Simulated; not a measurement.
# 3-layer 2H-WSSe (2H stacking) in a perpendicular field, part 3 of 3

What dipole does a perpendicular field induce in the 3-layer 2H-WSSe (2H stacking), and does the gap follow? A positive field points along +c.

Plane-wave DFT, PBE-D3(BJ), built-in PAW.

So far, gap along the path (eV): step 3 (single point, field 0) 0.364; step 4 (field 0.1 V/Å) 0.224; step 5 (field -0.1 V/Å) 0.505.

### 7. Single point, field -0.3 V/Å

input.yaml

```yaml
crystal:
  lattice:
    - [3.2169692132, 0.0, 0.0]
    - [-1.6084846066, 2.7859770619, 0.0]
    - [0.0, 0.0, 33.7390342414]
  atoms:
    - { symbol: Se, position: [0.3333333333, 0.6666666667, 0.2667533379] }
    - { symbol: W, position: [0.0, 0.0, 0.3177120013] }
    - { symbol: S, position: [0.3333333333, 0.6666666667, 0.3634189057] }
    - { symbol: Se, position: [0.0, 0.0, 0.4517116706] }
    - { symbol: W, position: [0.3333333333, 0.6666666667, 0.5026166862] }
    - { symbol: S, position: [0.0, 0.0, 0.5483049677] }
    - { symbol: Se, position: [0.3333333333, 0.6666666667, 0.6365578004] }
    - { symbol: W, position: [0.0, 0.0, 0.6874901162] }
    - { symbol: S, position: [0.3333333333, 0.6666666667, 0.7332466621] }
kpoints:
  mp_grid: { grid: [18, 18, 1] }
  band_path:
    path: [[0, 0, 0], [0.5, 0, 0], [0.33333333, 0.33333333, 0], [0, 0, 0]]
    npoints: 16
hamiltonian:
  xc: pbe
  dispersion: d3bj
scf:
  occupations: { method: fermi_dirac, width: 0.02585 }
  convergence: { dr2_threshold: 1.0e-10 }
efield:
  axis: 3
  dipole_correction: true
  ramp_position: 0.97
  ramp_width: 0.06
  amplitude: -0.3
output:
  dos: { projected: true, e_range: [-6, 5] }
  bader: true
  write_potential: true
  write_density: true
  volumetric_format: npy
  elf: true
```

Run with:

```console
dft run input.yaml --threads 4 --pin off --max-ram 6144MiB --backend cpu --events-out ev --progress --plain --runs-dir out
```

Numbers of over 12 decimals in the logs are rounded to 6 here.

The program printed:

```text
[...]
Crystal: 9 atoms, lattice volume = 302.383 Å³
Basis set: ecut = 420 eV, 5993 PW (Γ)
Bands: 65, of which v1, the nominal top of the filled ones, is band 54 counted from 1 (53 counted from 0)
Symmetry: 6 space group operations
[...]
k-points: 37 of 324 (time reversal used)
[...]
--- Bader charges: 9 sites ---
  site symbol  charge [e]  shift [e]
     0     Se     -0.5143     0.0012
     1      W      1.2243     0.0037
     2      S     -0.7143     0.0024
     3     Se     -0.5075     0.0012
     4      W      1.2210     0.0037
     5      S     -0.7132     0.0024
     6     Se     -0.5088     0.0012
     7      W      1.2240     0.0037
     8      S     -0.7114     0.0024
  estimated error of the sums over rays = 7.8e-4 e
[key lines of the parts left out:]
SCF converged after 21 iterations
Free energy (F): -50277.644153 eV
Fermi energy:    5.314804 eV
Dipole field:    D = -0.203690 V/Å  (p = -0.340380 e·Å, saw-weighted, corrected)
```

The job ended after 54 s (4 threads of Intel Xeon Platinum 8488C (Sapphire Rapids), shared host; peak memory 1.3 GiB; 3.5 min of CPU time).

The dipole is -0.340 e·Å, -0.240 e·Å from its value without field, and the gap 0.761 eV.

### 8. Response, atoms held

This step: plane-wave DFT, PBE-D3(BJ), built-in PAW; response to a field along the normal, atoms held.

The dipoles give the slope, and the difference of two potentials shows where the field is screened.

This step gave:

* equivalent conductor thickness p/(ε₀AE): 16.22 Å
* distance between the outer atoms: 15.74 Å

Dipole of the cell against applied field:

```tsv
applied field (V/Å)	dipole of the cell (e·Å)
-0.300	-0.340
-0.100	-0.180
0.000	-0.100
0.100	-0.0198
0.500	0.325
```

Local field over the applied field, running mean. From the potentials at -0.1 and 0.1 V/Å; running mean over 2.5 Å. The local field over applied field by z:

```tsv
z (Å)	local field over applied field
5	0.995
6	0.960
7	0.782
8	0.444
9	0.137
10	0.0434
11	0.0425
12	0.0969
13	0.231
14	0.256
15	0.137
16	0.0457
17	0.0339
18	0.0740
19	0.203
20	0.264
21	0.175
22	0.0581
23	0.0360
24	0.0711
25	0.247
26	0.588
27	0.883
28	0.983
29	0.998
```

Electrons, planar mean, per unit field. Induced electron density against z:

z (Å), induced electron density (e/Å³ per V/Å) and a bar from the least value:
```
        5    0.00002 ##############
        6    0.00019 ###############
        7    0.00127 ####################
        8    0.00356 ##############################
        9    0.00084 ##################
       10   -0.00080 ##########
       11    0.00033 ###############
       12   -0.00068 ###########
       13   -0.00198 #####
       14    0.00138 ####################
       15    0.00084 ##################
       16   -0.00029 #############
       17    0.00030 ###############
       18   -0.00031 ############
       19   -0.00154 #######
       20    0.00039 ################
       21    0.00114 ###################
       22    0.00027 ###############
       23   -0.00012 #############
       24    0.00022 ###############
       25   -0.00105 #########
       26   -0.00307 
       27   -0.00060 ###########
       28   -0.00008 ##############
       29   -0.00001 ##############
```

The smaller of the gaps on the path and on the k-mesh, counted as 0 under 0.03 eV. Table of gap by applied field:

```tsv
applied field (V/Å)	gap (eV)
-0.300	0.761
-0.100	0.505
0.000	0.364
0.100	0.224
0.500	0
```

By hand: between -0.1 and 0.1 V/Å the dipole changes by 0.1606 e·Å, a slope of 0.8032 e·Å²/V. A perfect conductor of thickness t has p = ε₀AEt, so t = 180.95 × 0.8032 / 8.962 = 16.22 Å (e/ε₀ = 180.95 V·Å, A in Å²).

The induced dipole is that of a conductor 16.22 Å thick.

### 9. A changed input

This step: plane-wave DFT, PBE-D3(BJ), built-in PAW, but for the change named below.

An input spoilt on purpose, to show how the run answers: it repeats the earlier run at 0.1 V/Å with hamiltonian.xc from pbe to b3-lyp, and scf.max_iter set to 75.

Edit input.yaml of step 7 so:

```diff
@@ -21,3 +21,3 @@
 hamiltonian:
-  xc: pbe
+  xc: b3-lyp
   dispersion: d3bj
@@ -26,2 +26,3 @@
   convergence: { dr2_threshold: 1.0e-10 }
+  max_iter: 75
 efield:
@@ -31,6 +32,4 @@
   ramp_width: 0.06
-  amplitude: -0.3
+  amplitude: 0.1
 output:
-  dos: { projected: true, e_range: [-6, 5] }
-  bader: true
   write_potential: true
@@ -38,2 +37 @@
   volumetric_format: npy
-  elf: true
```

The program printed:

```text
Error: YAML parse error: error: line 22 column 7: hamiltonian.xc: unknown variant `b3-lyp`, expected one of `lda`, `lda-pw`, `pw92`, `pbe`, `pbesol`, `rpbe`, `revpbe`, `blyp`, `pbe0`, `revpbe0`, `b3lyp`, `b3lyp5`, `hse06`, `wpbeh`, `hiss`, `lc_wpbe`, `cam_b3lyp`, `hf`, `r2scan`, `r2scanh`, `r2scan0`, `r2scan50`
  --> <input>:22:7
   |
20 |     npoints: 16
21 | hamiltonian:
22 |   xc: b3-lyp
   |       ^ hamiltonian.xc: unknown variant `b3-lyp`, expected one of `lda`, `lda-pw`, `pw92`, `pbe`, `pbesol`, `rpbe`, `revpbe`, `blyp`, `pbe0`, `revpbe0`, `b3lyp`, `b3lyp5`, `hse06`, `wpbeh`, `hiss`, `lc_wpbe`, `cam_b3lyp`, `hf`, `r2scan`, `r2scanh`, `r2scan0`, `r2scan50`
23 |   dispersion: d3bj
24 | scf:
   |
```

It took 0.02 s on 4 threads; peak memory 0.03 GiB.

The program refused the input before any cycle.

The program's message: “Error: YAML parse error: error: line 22 column 7: hamiltonian.xc: unknown variant `b3-lyp`, expected one of `lda`, `lda-pw`, `pw92`, `pbe`, `pbesol`, `rpbe`, `revpbe`, `blyp`, `pbe0`, `revpbe0`, `b3ly …”

The fault put into the input: an unknown functional.

### 10. Outcome

| Property | Result |
| --- | --- |
| gap without field | 0.364 eV |
| ionisation energy, upper face | 5.67 eV |
| electron affinity, upper face | 5.31 eV |
| step between the vacuum levels | 2.03 eV |
| equivalent conductor thickness, atoms held | 16.2 Å |

What this shows: The induced dipole equals that of a perfect conductor 16.22 Å thick, while the outer atoms lie 15.74 Å apart; an out-of-plane ε follows only once a thickness t is chosen, by 1 − 1/ε = 16.22 Å / t. The two faces differ: the vacuum level above lies 2.03 eV higher than the one below. The gap of 0.36 eV is closed at 0.5 V/Å. With the field reversed the gap is 0.76 eV at -0.3 V/Å. Semilocal functionals give gaps that are too small, and excitons are not included. Spin-orbit coupling is left out, which matters for the bands of elements this heavy.

[Logs are printed without paths, hosts, clocks, repeated set-up lines and the standing remarks that a program may print on its own settings, such as how far it seeks lower states.]

[Hosts, paths, dates, database ids (printed as entryN), source tags and the programs' standing remarks are cut or masked in the printed files.]

[Maps of the electrostatic potential energy from the program leave out the sawtooth potential of an applied field or a dipole correction, so their vacuum need not be flat; planar profiles and work functions include it.]
